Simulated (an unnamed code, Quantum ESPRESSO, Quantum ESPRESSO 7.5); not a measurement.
## Complex bands of ZnS, zinc blende type, lattice constant set to 5.368 Å

Aim: how fast states decay in the gap of ZnS, zinc blende type, lattice constant set to 5.368 Å.

Method: plane-wave DFT, LDA, GBRV ultrasoft pseudopotentials (cross-check by the unnamed code with PAW datasets), in Quantum ESPRESSO 7.5.

Report form: the programs' logs are mostly left out.

### 1. Set-up

It takes space group F-43m (No. 216, cubic). The conventional cell has a = 5.368 Å, b = 5.368 Å, c = 5.368 Å, α = 90.00°, β = 90.00°, γ = 90.00°. Zn has 4 S at 2.32 Å nearest. Nearest to S lie 4 Zn at 2.32 Å. Farther neighbours and most contacts between anions are not listed.

### 2. Ground state

pwcond needs a cell whose third axis lies along the current and stands perpendicular to the other two.

scf.in reads:

```
&control
  prefix = 'scf'
  outdir = './out'
  pseudo_dir = './pseudo'
  calculation = 'scf'
  tprnfor = .true.
/
&system
  ibrav = 0
  nat = 4
  ntyp = 2
  ecutwfc = 40
  ecutrho = 200
  occupations = 'fixed'
  nbnd = 30
/
&electrons
  conv_thr = 1e-09
  mixing_beta = 0.6
  electron_maxstep = 120
/
ATOMIC_SPECIES
  Zn  65.3800  zn_lda_v1.uspp.F.UPF
  S   32.0600  s_lda_v1.4.uspp.F.UPF
CELL_PARAMETERS angstrom
  3.79574920140939 0.00000000000000 0.00000000000000
  0.00000000000000 3.79574920140939 0.00000000000000
  0.00000000000000 0.00000000000000 5.36800000000000
ATOMIC_POSITIONS crystal
  Zn  0.000000000000 0.000000000000 0.000000000000
  S   0.500000000000 0.000000000000 0.250000000000
  Zn  0.500000000000 0.500000000000 0.500000000000
  S   0.000000000000 0.500000000000 0.750000000000
K_POINTS automatic
  6 6 6 0 0 0
```

The run is started by

```sh
$ OMP_NUM_THREADS=1 mpirun -n 2 pw.x -nk 2 -in scf.in > scf.out
```

Numbers from this step:

```
free energy                          : -13209.7602 eV
valence top, on the run's zero       : 6.758 eV
conduction bottom, on the run's zero : 8.695 eV
gap by band count                    : 1.937 eV
```

The run needed 9 iterations to bring the estimated error under 1e-09 Ry.

### 3. Complex band structure

ikind = 0 solves one period of the crystal for all kz, real and complex, at each energy and k across. ewind and epsproj trim the two-dimensional plane-wave basis; nz1 sets the subslabs.

cbs.in reads:

```
&inputcond
  outdir = './out'
  prefixl = 'scf'
  band_file = 'cbs'
  ikind = 0
  ewind = 4.0
  epsproj = 1e-05
  nz1 = 7
  energy0 = 4.93
  denergy = -0.17
/
4
  0.00000000 0.00000000 1.00000000
  0.50000000 0.00000000 1.00000000
  0.50000000 0.50000000 1.00000000
  0.25000000 0.00000000 1.00000000
42
```

The run is started by

```sh
$ OMP_NUM_THREADS=1 mpirun -n 2 pwcond.x -in cbs.in > cbs.out
```

Numbers from this step:

```
peak of the smallest κ at the zone centre : 0.143 Å⁻¹
energy of the peak at the zone centre     : 0.85 eV
peak of the smallest κ at (1/2, 0)        : 0.285 Å⁻¹
peak of the smallest κ at (1/4, 0)        : 0.291 Å⁻¹
```

K across = (0, 0) in the cell's reciprocal vectors; values within 0.0025 1/Å of each other count once, columns are sorted by size at each energy, a dash where no further value was kept. The Im kz of the slowest decaying states by energy, zero at the highest filled level of the SCF mesh:

| energy (eV) | decay 1 (Å⁻¹) | decay 2 (Å⁻¹) | decay 3 (Å⁻¹) |
| --- | --- | --- | --- |
| -2.04 | 1.24 | 1.58 | 1.91 |
| -1.87 | 1.23 | 1.58 | 1.76 |
| -1.53 | 1.20 | 1.56 | 1.68 |
| -1.36 | 1.19 | 1.56 | 1.66 |
| -1.02 | 1.14 | 1.54 | 1.66 |
| -0.85 | 1.12 | 1.54 | 1.67 |
| -0.68 | 1.09 | 1.53 | 1.69 |
| -0.34 | 1.04 | 1.51 | 1.74 |
| -0.17 | 1.01 | 1.50 | 1.76 |
| 0.00 | 0.004 | 0.008 | 0.98 |
| 0.17 | 0.083 | 0.168 | 0.951 |
| 0.34 | 0.111 | 0.231 | 0.894 |
| 0.68 | 0.138 | 0.312 | 0.815 |
| 0.85 | 0.143 | 0.34 | 0.781 |
| 1.02 | 0.143 | 0.364 | 0.748 |
| 1.36 | 0.13 | 0.401 | 0.682 |
| 1.53 | 0.116 | 0.415 | 0.648 |
| 1.87 | 0.052 | 0.436 | 0.577 |
| 2.04 | 0.444 | 0.539 | 0.688 |
| 2.21 | 0.45 | 0.497 | 0.654 |
| 2.55 | 0.4 | 0.457 | 0.581 |
| 2.72 | 0.339 | 0.459 | 0.542 |
| 3.06 | 0.151 | 0.457 | 1.31 |
| 3.23 | 0.408 | 0.456 | 1.30 |
| 3.57 | 0.285 | 0.447 | 1.27 |
| 3.74 | 0.192 | 0.441 | 1.26 |
| 3.91 | 0.434 | 1.25 | 1.97 |
| 4.25 | 0.415 | 1.23 | 1.88 |
| 4.42 | 0.022 | 0.403 | 1.21 |
| 4.76 | 0.162 | 0.374 | 1.19 |
| 4.93 | 0.192 | 0.356 | 1.18 |

K across = (0, 0) in the cell's reciprocal vectors. The Re kz of states that move upwards by energy, zero at the highest filled level of the SCF mesh:

| energy (eV) | channel 1 (Å⁻¹) | channel 2 (Å⁻¹) | channel 3 (Å⁻¹) |
| --- | --- | --- | --- |
| -2.04 | -0.463 | 0.293 | 0.293 |
| -1.70 | -0.399 | 0.444 | 0.444 |
| -1.36 | -0.336 | 0.566 | 0.566 |
| -1.02 | -0.492 | -0.492 | -0.272 |
| -0.68 | -0.380 | -0.380 | -0.207 |
| -0.34 | -0.255 | -0.255 | -0.135 |
| 0.00 | - | - | - |
| 0.34 | - | - | - |
| 0.68 | - | - | - |
| 1.02 | - | - | - |
| 1.36 | - | - | - |
| 1.53 | - | - | - |
| 1.87 | - | - | - |
| 2.21 | 0.113 | - | - |
| 2.55 | 0.183 | - | - |
| 2.89 | 0.243 | - | - |
| 3.23 | 0.158 | 0.302 | - |
| 3.57 | 0.352 | 0.363 | - |
| 3.91 | 0.0988 | 0.431 | 0.476 |
| 4.25 | -0.584 | 0.348 | 0.525 |
| 4.59 | -0.510 | - | - |
| 4.93 | -0.423 | - | - |

K across = (1/2, 0) in the cell's reciprocal vectors; values within 0.0025 1/Å of each other count once, columns are sorted by size at each energy, a dash where no further value was kept. The Im kz of the slowest decaying states by energy, zero at the highest filled level of the SCF mesh:

| energy (eV) | decay 1 (Å⁻¹) | decay 2 (Å⁻¹) | decay 3 (Å⁻¹) |
| --- | --- | --- | --- |
| -2.04 | 0.98 | 1.66 | 2.17 |
| -1.87 | 0.931 | 1.68 | 1.68 |
| -1.53 | 0.814 | 1.71 | 1.71 |
| -1.36 | 0.736 | 1.71 | 2.20 |
| -1.02 | 0.411 | 1.47 | 1.48 |
| -0.85 | 0.07 | 0.373 | - |
| -0.68 | 0.135 | 0.573 | 1.37 |
| -0.34 | 0.201 | 0.703 | - |
| -0.17 | 0.223 | 0.736 | 1.26 |
| 0.00 | 0.241 | 0.758 | 1.23 |
| 0.17 | 0.254 | 0.775 | 1.20 |
| 0.34 | 0.265 | 0.786 | 1.17 |
| 0.68 | 0.28 | 0.8 | 1.12 |
| 0.85 | 0.284 | 0.803 | 1.09 |
| 1.02 | 0.285 | 0.805 | 1.06 |
| 1.36 | 0.283 | 0.803 | 1.01 |
| 1.53 | 0.279 | 0.8 | 0.988 |
| 1.87 | 0.265 | 0.791 | 0.939 |
| 2.04 | 0.254 | 0.784 | 0.915 |
| 2.21 | 0.24 | 0.778 | 0.89 |
| 2.55 | 0.201 | 0.761 | 0.841 |
| 2.72 | 0.173 | 0.752 | 0.816 |
| 3.06 | 0.07 | 0.73 | 0.766 |
| 3.23 | 0.718 | 0.74 | 1.76 |
| 3.57 | 0.687 | 0.692 | 1.74 |
| 3.74 | 0.659 | 0.678 | 1.73 |
| 3.91 | 0.63 | 0.663 | 1.71 |
| 4.25 | 0.568 | 0.63 | 1.68 |
| 4.42 | 0.535 | 0.612 | 1.67 |
| 4.76 | 0.071 | 0.458 | 0.573 |
| 4.93 | 0.145 | 0.411 | 0.551 |

K across = (1/2, 1/2) in the cell's reciprocal vectors; values within 0.0025 1/Å of each other count once, columns are sorted by size at each energy, a dash where no further value was kept. The Im kz of the slowest decaying states by energy, zero at the highest filled level of the SCF mesh:

| energy (eV) | decay 1 (Å⁻¹) | decay 2 (Å⁻¹) | decay 3 (Å⁻¹) |
| --- | --- | --- | --- |
| -2.04 | 0.227 | 0.238 | 1.74 |
| -1.70 | 0.305 | 0.32 | 1.74 |
| -1.36 | 0.348 | 0.367 | 1.73 |
| -1.02 | 0.374 | 0.397 | 1.73 |
| -0.68 | 0.389 | 0.415 | 1.72 |
| -0.34 | 0.395 | 0.426 | 1.72 |
| 0.00 | 0.396 | 0.431 | 1.71 |
| 0.34 | 0.39 | 0.431 | 1.70 |
| 0.68 | 0.38 | 0.426 | 1.70 |
| 1.02 | 0.364 | 0.417 | 1.69 |
| 1.36 | 0.344 | 0.404 | 1.68 |
| 1.53 | 0.332 | 0.396 | 1.67 |
| 1.87 | 0.302 | 0.377 | 1.66 |
| 2.21 | 0.265 | 0.352 | 1.65 |
| 2.55 | 0.216 | 0.322 | 1.63 |
| 2.89 | 0.144 | 0.284 | 1.62 |
| 3.23 | 0.235 | 1.60 | 1.78 |
| 3.57 | 0.166 | 1.59 | 1.76 |
| 3.91 | 1.57 | 1.74 | 1.94 |
| 4.25 | 1.56 | 1.72 | 1.85 |
| 4.59 | 1.54 | 1.69 | 1.78 |
| 4.93 | 1.52 | 1.67 | 1.72 |

K across = (1/4, 0) in the cell's reciprocal vectors; values within 0.0025 1/Å of each other count once, columns are sorted by size at each energy, a dash where no further value was kept. Table of Im kz of the slowest decaying states by energy, zero at the highest filled level of the SCF mesh:

| energy (eV) | decay 1 (Å⁻¹) | decay 2 (Å⁻¹) | decay 3 (Å⁻¹) |
| --- | --- | --- | --- |
| -2.04 | 0.046 | 0.23 | 1.42 |
| -1.87 | 0.097 | 1.43 | 1.49 |
| -1.53 | 0.128 | 1.44 | 1.46 |
| -1.36 | 0.127 | 1.45 | 1.45 |
| -1.02 | 0.079 | 1.28 | 1.41 |
| -0.85 | 1.22 | 1.40 | 1.52 |
| -0.68 | 1.17 | 1.38 | 1.50 |
| -0.34 | 0.12 | 1.09 | 1.34 |
| -0.17 | 0.109 | 0.168 | 1.05 |
| 0.00 | 0.201 | 0.237 | 1.02 |
| 0.17 | 0.225 | 0.311 | 0.989 |
| 0.34 | 0.244 | 0.366 | 0.959 |
| 0.68 | 0.27 | 0.447 | 0.9 |
| 0.85 | 0.279 | 0.479 | 0.871 |
| 1.02 | 0.285 | 0.507 | 0.843 |
| 1.36 | 0.291 | 0.553 | 0.786 |
| 1.53 | 0.291 | 0.573 | 0.758 |
| 1.87 | 0.284 | 0.607 | 0.7 |
| 2.04 | 0.277 | 0.623 | 0.67 |
| 2.21 | 0.267 | 0.637 | 1.03 |
| 2.55 | 0.239 | 0.575 | 0.666 |
| 2.72 | 0.219 | 0.54 | 0.68 |
| 3.06 | 0.155 | 0.462 | 0.717 |
| 3.23 | 0.091 | 0.417 | 0.753 |
| 3.57 | 0.303 | 0.764 | 0.975 |
| 3.74 | 0.117 | 0.217 | 0.751 |
| 3.91 | 0.156 | 0.738 | 0.913 |
| 4.25 | 0.076 | 0.191 | 0.709 |
| 4.42 | 0.146 | 0.198 | 0.693 |
| 4.76 | 0.196 | 0.2 | 0.658 |
| 4.93 | 0.195 | 0.206 | 0.639 |

### 4. Complex bands with pwcond.x, with epsproj = 0.01

A sensitivity test on the input.

cbs.w.in is the input of step 3 with these lines changed:

```diff
@@ -3,6 +3,6 @@
   prefixl = 'scf'
-  band_file = 'cbs'
+  band_file = 'cbs.w'
   ikind = 0
   ewind = 4.0
-  epsproj = 1e-05
+  epsproj = 0.01
   nz1 = 7
```

The run is started by

```sh
$ OMP_NUM_THREADS=1 mpirun -n 2 pwcond.x -in cbs.w.in > cbs.w.out
```

The changed values were drawn from a wide range, not chosen for quality; the comparison shows what they did here together.

Beside the run it was changed from:

| quantity | this run | unchanged run | difference |
| --- | --- | --- | --- |
| peak of the smallest κ at (1/2, 0) (Å⁻¹) | 0.284 | 0.285 | -0.0010 |

At one or more of the first three k points this run gives no bounded stop band to compare.

The physical values in this table move by up to 0.35 %.

### 5. Complex band structure, with nenergy = 1

One more run, with a changed input.

cbs.bad.in is the input of step 3 with these lines changed:

```diff
@@ -3,3 +3,3 @@
   prefixl = 'scf'
-  band_file = 'cbs'
+  band_file = 'cbs.bad'
   ikind = 0
@@ -8,2 +8,3 @@
   nz1 = 7
+  nenergy = 1
   energy0 = 4.93
```

The run is started by

```sh
$ OMP_NUM_THREADS=1 mpirun -n 2 pwcond.x -in cbs.bad.in > cbs.bad.out
```

The program refused the input before any cycle.

A key was misspelt on purpose.

The message: “do_cond (5010): reading inputcond namelist”. nenergy belongs to no namelist of pwcond.x: the number of energies follows the k points. The line has to go.

### 6. The same in the unnamed code

As a check, the same structure is run in the unnamed code.

Level of this step: plane-wave DFT, LDA, unnamed-code PAW (unnamed code).

input.yaml reads:

```yaml
crystal:
  lattice:
    - [3.7957492014, 0.0, 0.0]
    - [0.0, 3.7957492014, 0.0]
    - [0.0, 0.0, 5.368]
  atoms:
    - { symbol: Zn, position: [0.0, 0.0, 0.0] }
    - { symbol: S, position: [0.5, 0.0, 0.25] }
    - { symbol: Zn, position: [0.5, 0.5, 0.5] }
    - { symbol: S, position: [0.0, 0.5, 0.75] }
kpoints:
  mp_grid: { grid: [6, 6, 6] }
hamiltonian:
  xc: lda
scf:
  occupations: { method: fixed }
  convergence: { dr2_threshold: 1.0e-09 }
output:
  transmission:
    leads: [[0, 0]]
    kpoints: [[0, 0], [0.5, 0], [0.5, 0.5], [0.25, 0]]
    e_range: [-2.04, 4.93]
    de: 0.17
```

The run is started by

```sh
$ dft run input.yaml --threads 2 --pin off --max-ram 4096MiB --backend cpu --events-out ev --progress --plain --runs-dir out
```

Wall time 10 s (2 threads); peak memory 0.48 GiB.

Read from the output:

- free energy: -8234.8450 eV
- gap by band count: 1.946 eV
- symmetry operations: 16
- slowest decay at the grid energy nearest mid-gap: 0.1438 Å⁻¹
- peak of the smallest κ at the zone centre: 0.1438 Å⁻¹
- energy of the peak at the zone centre: 1.02 eV
- peak of the smallest κ at (1/2, 0): 0.2856 Å⁻¹
- peak of the smallest κ at (1/4, 0): 0.2914 Å⁻¹
- valence top, on the run's zero: 5.771 eV

K across = (0, 0) in the cell's reciprocal vectors; values within 0.0025 1/Å of each other count once, columns are sorted by size at each energy, a dash where no further value was kept. Im kz of the slowest decaying states against energy, zero at the highest filled level of the SCF mesh:

| energy (eV) | decay 1 (Å⁻¹) | decay 2 (Å⁻¹) | decay 3 (Å⁻¹) |
| --- | --- | --- | --- |
| -2.04 | 1.24 | - | - |
| -1.87 | 1.23 | - | - |
| -1.53 | 1.20 | - | - |
| -1.36 | 1.19 | - | - |
| -1.02 | 1.14 | - | - |
| -0.85 | 1.12 | - | - |
| -0.68 | 1.09 | - | - |
| -0.34 | 1.04 | - | - |
| -0.17 | 1.01 | - | - |
| 0.00 | 0.00629 | 0.00902 | 0.979 |
| 0.17 | 0.0832 | 0.168 | 0.934 |
| 0.34 | 0.111 | 0.232 | 0.884 |
| 0.68 | 0.138 | 0.312 | 0.810 |
| 0.85 | 0.143 | 0.341 | 0.776 |
| 1.02 | 0.144 | 0.365 | 0.744 |
| 1.36 | 0.131 | 0.401 | 0.678 |
| 1.53 | 0.117 | 0.415 | 0.645 |
| 1.87 | 0.0549 | 0.437 | 0.575 |
| 2.04 | 0.444 | 0.537 | 0.690 |
| 2.21 | 0.450 | 0.495 | 0.656 |
| 2.55 | 0.398 | 0.458 | 0.583 |
| 2.72 | 0.338 | 0.460 | 0.544 |
| 3.06 | 0.150 | 0.458 | 1.31 |
| 3.23 | 0.409 | 0.457 | 1.30 |
| 3.57 | 0.286 | 0.448 | 1.28 |
| 3.74 | 0.194 | 0.442 | 1.26 |
| 3.91 | 0.435 | 1.25 | - |
| 4.25 | 0.416 | 1.23 | - |
| 4.42 | 0.0245 | 0.404 | 1.21 |
| 4.76 | 0.161 | 0.375 | 1.19 |
| 4.93 | 0.191 | 0.357 | 1.18 |

K across = (0, 0) in the cell's reciprocal vectors. Re kz of states that move upwards against energy, zero at the highest filled level of the SCF mesh:

| energy (eV) | channel 1 (Å⁻¹) | channel 2 (Å⁻¹) | channel 3 (Å⁻¹) |
| --- | --- | --- | --- |
| -2.04 | -0.464 | 0.290 | 0.290 |
| -1.87 | -0.431 | 0.372 | 0.372 |
| -1.70 | -0.400 | 0.442 | 0.442 |
| -1.53 | -0.368 | 0.506 | 0.506 |
| -1.36 | -0.336 | 0.565 | 0.565 |
| -1.02 | -0.493 | -0.493 | -0.272 |
| -0.85 | -0.437 | -0.437 | -0.240 |
| -0.68 | -0.381 | -0.381 | -0.207 |
| -0.51 | -0.321 | -0.321 | -0.172 |
| -0.34 | -0.255 | -0.255 | -0.135 |
| -0.17 | -0.176 | -0.176 | -0.0912 |
| 0.00 | - | - | - |
| 0.17 | - | - | - |
| 0.34 | - | - | - |
| 0.68 | - | - | - |
| 0.85 | - | - | - |
| 1.02 | - | - | - |
| 1.19 | - | - | - |
| 1.36 | - | - | - |
| 1.53 | - | - | - |
| 1.70 | - | - | - |
| 1.87 | - | - | - |
| 2.04 | 0.0640 | - | - |
| 2.21 | 0.111 | - | - |
| 2.55 | 0.181 | - | - |
| 2.72 | 0.212 | - | - |
| 2.89 | 0.242 | - | - |
| 3.06 | 0.272 | - | - |
| 3.23 | 0.158 | 0.301 | - |
| 3.40 | 0.271 | 0.331 | - |
| 3.57 | 0.351 | 0.362 | - |
| 3.74 | 0.394 | 0.417 | - |
| 3.91 | 0.0949 | 0.429 | 0.475 |
| 4.25 | 0.346 | 0.522 | 0.584 |
| 4.42 | 0.459 | - | - |
| 4.59 | -0.511 | - | - |
| 4.76 | -0.466 | - | - |
| 4.93 | -0.424 | - | - |

K across = (1/2, 0) in the cell's reciprocal vectors; values within 0.0025 1/Å of each other count once, columns are sorted by size at each energy, a dash where no further value was kept. Table of Im kz of the slowest decaying states by energy, zero at the highest filled level of the SCF mesh:

| energy (eV) | decay 1 (Å⁻¹) | decay 2 (Å⁻¹) | decay 3 (Å⁻¹) |
| --- | --- | --- | --- |
| -2.04 | 0.979 | - | - |
| -1.70 | 0.876 | - | - |
| -1.36 | 0.736 | - | - |
| -1.02 | 0.416 | 1.47 | - |
| -0.68 | 0.134 | 0.571 | 1.37 |
| -0.34 | 0.201 | 0.703 | 1.29 |
| 0.00 | 0.240 | 0.758 | 1.23 |
| 0.34 | 0.265 | 0.786 | 1.17 |
| 0.68 | 0.280 | 0.800 | 1.11 |
| 1.02 | 0.286 | 0.804 | 1.06 |
| 1.36 | 0.284 | 0.802 | 1.01 |
| 1.53 | 0.280 | 0.800 | 0.988 |
| 1.87 | 0.265 | 0.790 | 0.939 |
| 2.21 | 0.240 | 0.777 | 0.890 |
| 2.55 | 0.201 | 0.761 | 0.841 |
| 2.89 | 0.136 | 0.741 | 0.791 |
| 3.23 | 0.718 | 0.740 | - |
| 3.57 | 0.686 | 0.692 | - |
| 3.91 | 0.630 | 0.663 | - |
| 4.25 | 0.568 | 0.630 | - |
| 4.59 | 0.498 | 0.593 | - |
| 4.93 | 0.143 | 0.411 | 0.551 |

K across = (1/2, 1/2) in the cell's reciprocal vectors; values within 0.0025 1/Å of each other count once, columns are sorted by size at each energy, a dash where no further value was kept. Table of Im kz of the slowest decaying states by energy, zero at the highest filled level of the SCF mesh:

| energy (eV) | decay 1 (Å⁻¹) | decay 2 (Å⁻¹) |
| --- | --- | --- |
| -2.04 | 0.225 | 0.236 |
| -1.70 | 0.304 | 0.319 |
| -1.36 | 0.348 | 0.366 |
| -1.02 | 0.373 | 0.396 |
| -0.68 | 0.388 | 0.414 |
| -0.34 | 0.395 | 0.425 |
| 0.00 | 0.395 | 0.430 |
| 0.34 | 0.390 | 0.430 |
| 0.68 | 0.380 | 0.426 |
| 1.02 | 0.364 | 0.417 |
| 1.36 | 0.344 | 0.404 |
| 1.53 | 0.332 | 0.396 |
| 1.87 | 0.302 | 0.376 |
| 2.21 | 0.265 | 0.352 |
| 2.55 | 0.216 | 0.322 |
| 2.89 | 0.144 | 0.284 |
| 3.23 | 0.236 | - |
| 3.57 | 0.166 | - |
| 3.91 | - | - |
| 4.25 | - | - |
| 4.59 | - | - |
| 4.93 | - | - |

K across = (1/4, 0) in the cell's reciprocal vectors; values within 0.0025 1/Å of each other count once, columns are sorted by size at each energy, a dash where no further value was kept. The Im kz of the slowest decaying states by energy, zero at the highest filled level of the SCF mesh:

| energy (eV) | decay 1 (Å⁻¹) | decay 2 (Å⁻¹) | decay 3 (Å⁻¹) |
| --- | --- | --- | --- |
| -2.04 | 0.045 | 0.234 | 1.42 |
| -1.70 | 0.119 | 1.44 | 1.48 |
| -1.36 | 0.127 | 1.44 | 1.46 |
| -1.02 | 0.0805 | 1.27 | 1.41 |
| -0.68 | 1.17 | 1.38 | - |
| -0.34 | 0.119 | 1.09 | 1.35 |
| 0.00 | 0.200 | 0.237 | 1.02 |
| 0.34 | 0.244 | 0.366 | 0.957 |
| 0.68 | 0.270 | 0.448 | 0.898 |
| 1.02 | 0.285 | 0.507 | 0.842 |
| 1.36 | 0.291 | 0.554 | 0.785 |
| 1.53 | 0.291 | 0.573 | 0.757 |
| 1.87 | 0.284 | 0.608 | 0.699 |
| 2.21 | 0.268 | 0.638 | 1.03 |
| 2.55 | 0.240 | 0.574 | 0.667 |
| 2.89 | 0.194 | 0.502 | 0.698 |
| 3.23 | 0.0954 | 0.417 | 0.759 |
| 3.57 | 0.303 | 0.764 | 0.975 |
| 3.91 | 0.154 | 0.738 | 0.913 |
| 4.25 | 0.0728 | 0.190 | 0.709 |
| 4.59 | 0.178 | 0.201 | 0.676 |
| 4.93 | 0.195 | 0.205 | 0.640 |

### 7. The arithmetic

T falls as exp(−2κd). With κ = 0.143 1/Å, 10 Å of barrier pass exp(−2 × 0.143 × 10) = 0.057 of that channel, interfaces aside.

### 8. Results

- gap on the SCF mesh: 1.94 eV
- smallest κ at mid-gap among the four k points, at the zone centre: 0.143 Å⁻¹
- peak of the smallest κ in the stop band at the zone centre: 0.143 Å⁻¹
- peak of the smallest κ in the stop band at (1/2, 0): 0.285 Å⁻¹
- peak of the smallest κ in the stop band at (1/4, 0): 0.291 Å⁻¹
- energy of the peak at the zone centre, over the highest filled level: 0.85 eV
- peak at the zone centre by the unnamed code: 0.144 Å⁻¹

With a gap of 1.94 eV on the mesh, the smallest κ at mid-gap among the four k points, at the zone centre is 0.143 Å⁻¹ (LDA, GBRV ultrasoft). For a barrier with the Fermi level at mid-gap the slowest state found, at the zone centre, loses a factor of ten in probability every 8.1 Å or so. Stop bands away from the zone centre are mostly wider than the gap, so their peaks can lie above the conduction bottom. At the zone centre pwcond's peak is 0.143 and the unnamed code's 0.144 1/Å, 1 % apart. The cell is the a/√2 one, turned by 45°, with two primitive cells, so X along [001] folds onto kz = 0. A semilocal gap is too small, often by a third to a half and by more in narrow-gap crystals, so real barriers decay faster.

[Logs are printed without paths, hosts, clocks, repeated set-up lines and the standing remarks that a program may print on its own settings, such as how far it seeks lower states.]

[Hosts, paths, dates, database ids (printed as entryN), source tags and the programs' standing remarks are cut or masked in the printed files.]

[Maps of the electrostatic potential energy from the unnamed code leave out the sawtooth potential of an applied field or a dipole correction, so their vacuum need not be flat; planar profiles and work functions include it.]
